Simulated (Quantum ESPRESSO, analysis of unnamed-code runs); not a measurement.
# GaN (F-43m):H_i (0), modes by finite differences (Quantum ESPRESSO)

Aim: the highest vibrational modes at H_i in GaN (F-43m), charge 0, from forces under small displacements. Model: a cell of 54 host atoms with 1 H put in.

Main program and level: Quantum ESPRESSO 7.5; Quantum ESPRESSO plane-wave DFT, PBE, GBRV 1.5 PBE potentials; relaxation and finite-displacement force constants of a defect supercell.

**1. The structure**

The cell holds 55 atoms: 27 Ga, 27 N and 1 H. Cell: a = 9.640 Å, b = 9.640 Å, c = 9.640 Å, α = 60.0°, β = 60.0°, γ = 60.0°. It derives from GaN. Nearest the centre at fractional (0.375, 0.542, 0.375): H55 at 0.03 Å, Ga33 at 0.96 Å, N28 at 0.99 Å, N34 at 2.44 Å, N16 at 2.45 Å, Ga45 at 2.46 Å, Ga29 at 2.46 Å, Ga27 at 2.48 Å.

The host's cell was relaxed beforehand at this level; the supercell's shortest repeat is 9.6 Å, and it is sampled at the zone centre.

**2. Relaxation**

Harmonic modes want a structure without forces; the start is slightly displaced and has no symmetry.

Contents of pw.in:

```
&CONTROL
  calculation = 'relax'
  prefix = 'pwscf'
  outdir = './tmp'
  pseudo_dir = './pseudo'
  tprnfor = .true.
  disk_io = 'low'
  nstep = 90
  forc_conv_thr = 0.00047
  etot_conv_thr = 0.0001
/
&SYSTEM
  ibrav = 0
  A = 9.63996584
  nat = 55
  ntyp = 3
  ecutwfc = 45
  ecutrho = 360
  nbnd = 333
  occupations = 'smearing'
  smearing = 'fd'
  degauss = 0.00073499
  nspin = 2
  starting_magnetization(1) = 0.0263
  starting_magnetization(2) = 0.1
  starting_magnetization(3) = 0.5
  tot_magnetization = 1
  nosym = .true.
/
&ELECTRONS
  conv_thr = 6d-08
  electron_maxstep = 100
  mixing_beta = 0.3
/
&IONS
  ion_dynamics = 'bfgs'
/
ATOMIC_SPECIES
Ga    69.7230 ga_pbe_v1.4.uspp.F.UPF
N     14.0070 n_pbe_v1.2.uspp.F.UPF
H      1.0080 h_pbe_v1.4.uspp.F.UPF
CELL_PARAMETERS alat
   0.0000000000    0.7071067810    0.7071067810
   0.7071067810    0.0000000000    0.7071067810
   0.7071067810    0.7071067810    0.0000000000
ATOMIC_POSITIONS alat
Ga     0.0000019141    0.0004648547   -0.0004265646
N      0.1164653496    0.1171436524    0.1163081062
Ga     0.2357958451    0.2377876649   -0.0007658842
N      0.3525879178    0.3543155955    0.1184064542
Ga     0.4715685475    0.4699566918   -0.0000455165
N      0.5903375579    0.5871640232    0.1171390699
Ga     0.2327439157   -0.0020065492    0.2328364799
N      0.3531875835    0.1158789554    0.3539754838
Ga     0.4716484288    0.2354113916    0.2317861266
N      0.5884174327    0.3534779219    0.3537297018
Ga     0.7047258559    0.4706611260    0.2341796630
N      0.8236993425    0.5909064325    0.3522968487
Ga     0.4713539162    0.0013761302    0.4704964255
N      0.5890818401    0.1180230148    0.5893548967
Ga     0.7052005670    0.2358207362    0.4735188799
N      0.8225505198    0.3548906089    0.5894413683
Ga     0.9418108992    0.4745172130    0.4725906136
N      1.0587940514    0.5893715997    0.5901529925
Ga    -0.0002937492    0.2367648838    0.2355987579
N      0.1188893821    0.3557917634    0.3525020451
Ga     0.2360183485    0.4706836038    0.2359002928
N      0.3517060895    0.5883542447    0.3532481052
Ga     0.4728030171    0.7088887717    0.2336428218
N      0.5880191697    0.8259645072    0.3504531412
Ga     0.2349815578    0.2355508797    0.4733604637
N      0.3546261182    0.3530442392    0.5886821386
Ga     0.4710152111    0.4737751661    0.4707385044
N      0.5887831174    0.5898042872    0.5890677293
Ga     0.7067998023    0.7053732679    0.4713865930
N      0.8242676889    0.8267724317    0.5902718710
Ga     0.4713669526    0.2367422760    0.7065779364
N      0.5908927827    0.3535449886    0.8258656670
Ga     0.7050981225    0.4719439625    0.7044798980
N      0.8217908943    0.5887818781    0.8235576039
Ga     0.9430643111    0.7105996719    0.7058126013
N      1.0596893014    0.8252775242    0.8257250507
Ga    -0.0002744917    0.4710840885    0.4724975685
N      0.1186601179    0.5876472284    0.5891324429
Ga     0.2357571674    0.7054659796    0.4718088360
N      0.3522183912    0.8264704684    0.5895555677
Ga     0.4715434835    0.9418893881    0.4712199611
N      0.5861471134    1.0588996764    0.5898202376
Ga     0.2323901629    0.4727218622    0.7043898162
N      0.3547308923    0.5879400387    0.8261700385
Ga     0.4716082836    0.7047154318    0.7090504840
N      0.5914989790    0.8248555172    0.8245316914
Ga     0.7068580244    0.9412916827    0.7088162063
N      0.8241131593    1.0605805180    0.8237235244
Ga     0.4704303371    0.4694163521    0.9447650689
N      0.5890158871    0.5907586462    1.0606809048
Ga     0.7060262737    0.7065984515    0.9419373094
N      0.8249702957    0.8243739876    1.0601934866
Ga     0.9406639486    0.9415535712    0.9453827914
N      1.0596157177    1.0590199782    1.0611850587
H      0.6503711982    0.5280675918    0.6478569870
K_POINTS gamma
```

On the command line:

```console
OMP_NUM_THREADS=1 mpirun -n 4 pw.x -in pw.in > pw.out
```

Log:

```text
[shortened: banners, details of potentials and solvers, and blank lines are left out]
     gamma-point specific algorithms are used
     one sub-group per band group will be used
     scalapack distributed-memory algorithm (size of sub-group:  2*  2 procs)
     bravais-lattice index     =            0
     lattice parameter (alat)  =      18.2169  a.u.
     unit-cell volume          =    4274.7241 (a.u.)^3
     number of atoms/cell      =           55
     number of atomic types    =            3
     number of electrons       =       649.00 (up: 325.00, down: 324.00)
     number of Kohn-Sham states=          333
     kinetic-energy cutoff     =      45.0000  Ry
     charge density cutoff     =     360.0000  Ry
     scf convergence threshold =      6.0E-08
     mixing beta               =       0.3000
     number of iterations used =            8  plain     mixing
     energy convergence thresh.=      1.0E-04
     force convergence thresh. =      4.7E-04
     Exchange-correlation=  SLA  PW   PBX  PBC
                           (   1   4   3   4   0   0   0)
     nstep                     =           90
     crystal axes: (cart. coord. in units of alat)
               a(1) = (   0.000000   0.707107   0.707107 )
               a(2) = (   0.707107   0.000000   0.707107 )
               a(3) = (   0.707107   0.707107   0.000000 )
     PseudoPot. # 1 for Ga read from file:
     ga_pbe_v1.4.uspp.F.UPF
     Pseudo is Ultrasoft + core correction, Zval = 19.0
[...]
PseudoPot. # 2 for N  read from file:
     n_pbe_v1.2.uspp.F.UPF
     Pseudo is Ultrasoft + core correction, Zval =  5.0
     PseudoPot. # 3 for H  read from file:
     h_pbe_v1.4.uspp.F.UPF
     Pseudo is Ultrasoft, Zval =  1.0
     atomic species   valence    mass     pseudopotential
     Ga               19.00    69.72300     Ga( 1.00)
     N                 5.00    14.00700     N ( 1.00)
     H                 1.00     1.00800     H ( 1.00)
     Starting magnetic structure
     atomic species   magnetization
     Ga              0.026
     N               0.100
     H               0.500
     No symmetry found
     site n.     atom                  positions (alat units)
         1        Ga     tau(   1) = (   0.0000019   0.0004649  -0.0004266  )
         2        N      tau(   2) = (   0.1164653   0.1171437   0.1163081  )
         3        Ga     tau(   3) = (   0.2357958   0.2377877  -0.0007659  )
         4        N      tau(   4) = (   0.3525879   0.3543156   0.1184065  )
[...]
number of k points=     1  Fermi-Dirac smearing, width (Ry)=  0.0007
                       cart. coord. in units 2pi/alat
        k(    1) = (   0.0000000   0.0000000   0.0000000), wk =   1.0000000
     Dense  grid:   246405 G-vectors     FFT dimensions: ( 120, 120, 120)
     Smooth grid:    87056 G-vectors     FFT dimensions: (  80,  80,  80)
     Generating pointlists ...
     new r_m :   0.0399 (alat units)  0.7267 (a.u.) for type    1
     new r_m :   0.0434 (alat units)  0.7903 (a.u.) for type    2
     new r_m :   0.0399 (alat units)  0.7267 (a.u.) for type    3
     starting charge     621.9997, renormalised to     649.0000
     Self-consistent Calculation
     iteration #  1     ecut=    45.00 Ry     beta= 0.30
     total energy              =  -11730.39381228 Ry
     estimated scf accuracy    <     135.49833532 Ry
     total magnetization       =     1.00 Bohr mag/cell
     absolute magnetization    =     4.45 Bohr mag/cell
     iteration #  2     ecut=    45.00 Ry     beta= 0.30
     total energy              =  -11759.42901599 Ry
     estimated scf accuracy    <       1.47334451 Ry
     total magnetization       =     1.00 Bohr mag/cell
[...]
[... 147 further cycles ...]
[...]
iteration #  7     ecut=    45.00 Ry     beta= 0.30
     total energy              =  -11760.30903114 Ry
     estimated scf accuracy    <          1.4E-09 Ry
     total magnetization       =     1.00 Bohr mag/cell
     absolute magnetization    =     1.06 Bohr mag/cell
     iteration #  8     ecut=    45.00 Ry     beta= 0.30
     Magnetic moment per site  (integrated on atomic sphere of radius R)
     atom   1 (R=0.040)  charge= 10.1814  magn= -0.0001
     atom   2 (R=0.034)  charge=  0.6835  magn=  0.0031
     atom   3 (R=0.040)  charge= 10.1920  magn= -0.0001
     atom   4 (R=0.034)  charge=  0.6834  magn=  0.0031
[...]
End of self-consistent calculation
 ------ SPIN UP ------------
          k = 0.0000 0.0000 0.0000 ( 11038 PWs)   bands (ev):
   -83.3503 -83.0814 -83.0802 -82.3455 -82.3454 -82.3449 -82.3394 -82.3391
   -82.3390 -82.3139 -82.3136 -82.3129 -82.3036 -82.3023 -82.3015 -82.2974
   -82.2958 -82.2956 -82.2841 -82.2808 -82.2803 -82.2621 -82.2618 -82.2617
   -82.2615 -82.2607 -82.2605 -82.2462 -82.2458 -82.2457 -82.2456 -82.2449
[...]
------ SPIN DOWN ----------
          k = 0.0000 0.0000 0.0000 ( 11038 PWs)   bands (ev):
   -83.3409 -83.0771 -83.0759 -82.3447 -82.3446 -82.3442 -82.3384 -82.3382
   -82.3381 -82.3134 -82.3131 -82.3123 -82.3030 -82.3017 -82.3009 -82.2967
   -82.2952 -82.2949 -82.2835 -82.2801 -82.2796 -82.2612 -82.2609 -82.2608
   -82.2605 -82.2598 -82.2596 -82.2453 -82.2449 -82.2448 -82.2447 -82.2440
[...]
the spin up/dw Fermi energies are    12.6369   11.0995 ev
!    total energy              =  -11760.30903114 Ry
     estimated scf accuracy    <          7.3E-11 Ry
     smearing contrib. (-TS)   =       0.00000000 Ry
     internal energy E=F+TS    =  -11760.30903114 Ry
     The total energy is F=E-TS. E is the sum of the following terms:
     one-electron contribution =   -9211.37486070 Ry
     hartree contribution      =    4944.66101634 Ry
     xc contribution           =   -1460.85938669 Ry
     ewald contribution        =   -6032.73580008 Ry
     total magnetization       =     1.00 Bohr mag/cell
     absolute magnetization    =     1.06 Bohr mag/cell
     convergence has been achieved in   8 iterations
     Forces acting on atoms (cartesian axes, Ry/au):
     atom    1 type  1   force =     0.00002546    0.00006906    0.00008179
     atom    2 type  2   force =     0.00007626    0.00004862    0.00003527
     atom    3 type  1   force =     0.00036892   -0.00036970   -0.00038669
     atom    4 type  2   force =    -0.00018504   -0.00000673    0.00008076
[...]
Total force =     0.002088     Total SCF correction =     0.000094
     Energy error            =      1.5E-05 Ry
     Gradient error          =      5.7E-04 Ry/Bohr
     number of scf cycles    =  19
     number of bfgs steps    =  18
     energy             old  =  -11760.3090165542 Ry
     energy             new  =  -11760.3090311385 Ry
     CASE: energy            _new < energy            _old
     new trust radius        =       0.0022573718 bohr
     new conv_thr            =       0.0000000006 Ry
ATOMIC_POSITIONS (alat)
Ga              -0.0001793552       -0.0008887173        0.0002647897
N                0.1183427334        0.1165792042        0.1187284024
Ga               0.2398855479        0.2309397478        0.0015668416
N                0.3542395612        0.3524610136        0.1187531089
[...]
Generating pointlists ...
     Self-consistent Calculation
     iteration #  1     ecut=    45.00 Ry     beta= 0.30
     total energy              =  -11760.30903604 Ry
     estimated scf accuracy    <       0.00000528 Ry
     total magnetization       =     1.00 Bohr mag/cell
     absolute magnetization    =     1.06 Bohr mag/cell
     iteration #  2     ecut=    45.00 Ry     beta= 0.30
     total energy              =  -11760.30903653 Ry
     estimated scf accuracy    <       0.00000078 Ry
     total magnetization       =     1.00 Bohr mag/cell
[...]
iteration #  6     ecut=    45.00 Ry     beta= 0.30
     total energy              =  -11760.30903658 Ry
     estimated scf accuracy    <          1.1E-09 Ry
     total magnetization       =     1.00 Bohr mag/cell
     absolute magnetization    =     1.06 Bohr mag/cell
     iteration #  7     ecut=    45.00 Ry     beta= 0.30
     Magnetic moment per site  (integrated on atomic sphere of radius R)
     atom   1 (R=0.040)  charge= 10.1814  magn= -0.0001
     atom   2 (R=0.034)  charge=  0.6835  magn=  0.0031
     atom   3 (R=0.040)  charge= 10.1918  magn= -0.0001
     atom   4 (R=0.034)  charge=  0.6834  magn=  0.0031
[...]
End of self-consistent calculation
 ------ SPIN UP ------------
          k = 0.0000 0.0000 0.0000 ( 11038 PWs)   bands (ev):
   -83.3495 -83.0807 -83.0795 -82.3455 -82.3450 -82.3449 -82.3393 -82.3390
   -82.3389 -82.3140 -82.3132 -82.3130 -82.3034 -82.3017 -82.3013 -82.2973
   -82.2956 -82.2955 -82.2839 -82.2804 -82.2800 -82.2620 -82.2618 -82.2617
   -82.2614 -82.2606 -82.2605 -82.2461 -82.2458 -82.2457 -82.2456 -82.2448
[...]
------ SPIN DOWN ----------
          k = 0.0000 0.0000 0.0000 ( 11038 PWs)   bands (ev):
   -83.3401 -83.0764 -83.0752 -82.3447 -82.3443 -82.3442 -82.3384 -82.3381
   -82.3380 -82.3134 -82.3127 -82.3124 -82.3029 -82.3012 -82.3008 -82.2966
   -82.2949 -82.2948 -82.2832 -82.2798 -82.2794 -82.2610 -82.2609 -82.2607
   -82.2605 -82.2597 -82.2596 -82.2452 -82.2449 -82.2448 -82.2447 -82.2440
[...]
the spin up/dw Fermi energies are    12.6368   11.0994 ev
!    total energy              =  -11760.30903658 Ry
     estimated scf accuracy    <          4.1E-10 Ry
     smearing contrib. (-TS)   =       0.00000000 Ry
     internal energy E=F+TS    =  -11760.30903658 Ry
     The total energy is F=E-TS. E is the sum of the following terms:
     one-electron contribution =   -9211.46030789 Ry
     hartree contribution      =    4944.70456442 Ry
     xc contribution           =   -1460.85958177 Ry
     ewald contribution        =   -6032.69371134 Ry
     total magnetization       =     1.00 Bohr mag/cell
     absolute magnetization    =     1.06 Bohr mag/cell
     convergence has been achieved in   7 iterations
     Forces acting on atoms (cartesian axes, Ry/au):
     atom    1 type  1   force =     0.00002239    0.00008110    0.00007444
     atom    2 type  2   force =    -0.00002687    0.00015261   -0.00002137
     atom    3 type  1   force =     0.00010240   -0.00014143   -0.00024274
     atom    4 type  2   force =    -0.00020195    0.00003698   -0.00001025
[...]
Total force =     0.001346     Total SCF correction =     0.000112
     Energy error            =      5.4E-06 Ry
     Gradient error          =      3.1E-04 Ry/Bohr
     bfgs converged in  20 scf cycles and  19 bfgs steps
     (criteria: energy <  1.0E-04 Ry, force <  4.7E-04 Ry/Bohr)
     End of BFGS Geometry Optimization
     Final energy             =  -11760.3090365812 Ry
Begin final coordinates
ATOMIC_POSITIONS (alat)
Ga              -0.0001793552       -0.0008887173        0.0002647897
N                0.1183427334        0.1165792042        0.1187284024
Ga               0.2398855479        0.2309397478        0.0015668416
N                0.3542395612        0.3524610136        0.1187531089
[...]
End final coordinates
   JOB DONE.
```

Wall time 29 min (4 MPI ranks of Arm Neoverse V1, shared host); peak memory 1.9 GiB.

[end of part 1 of 2]

[Logs are printed without paths, hosts, clocks, repeated set-up lines and the standing remarks that a program may print on its own settings, such as how far it seeks lower states.]

[Hosts, paths, dates, database ids (printed as entryN), source tags and the programs' standing remarks are cut or masked in the printed files.]
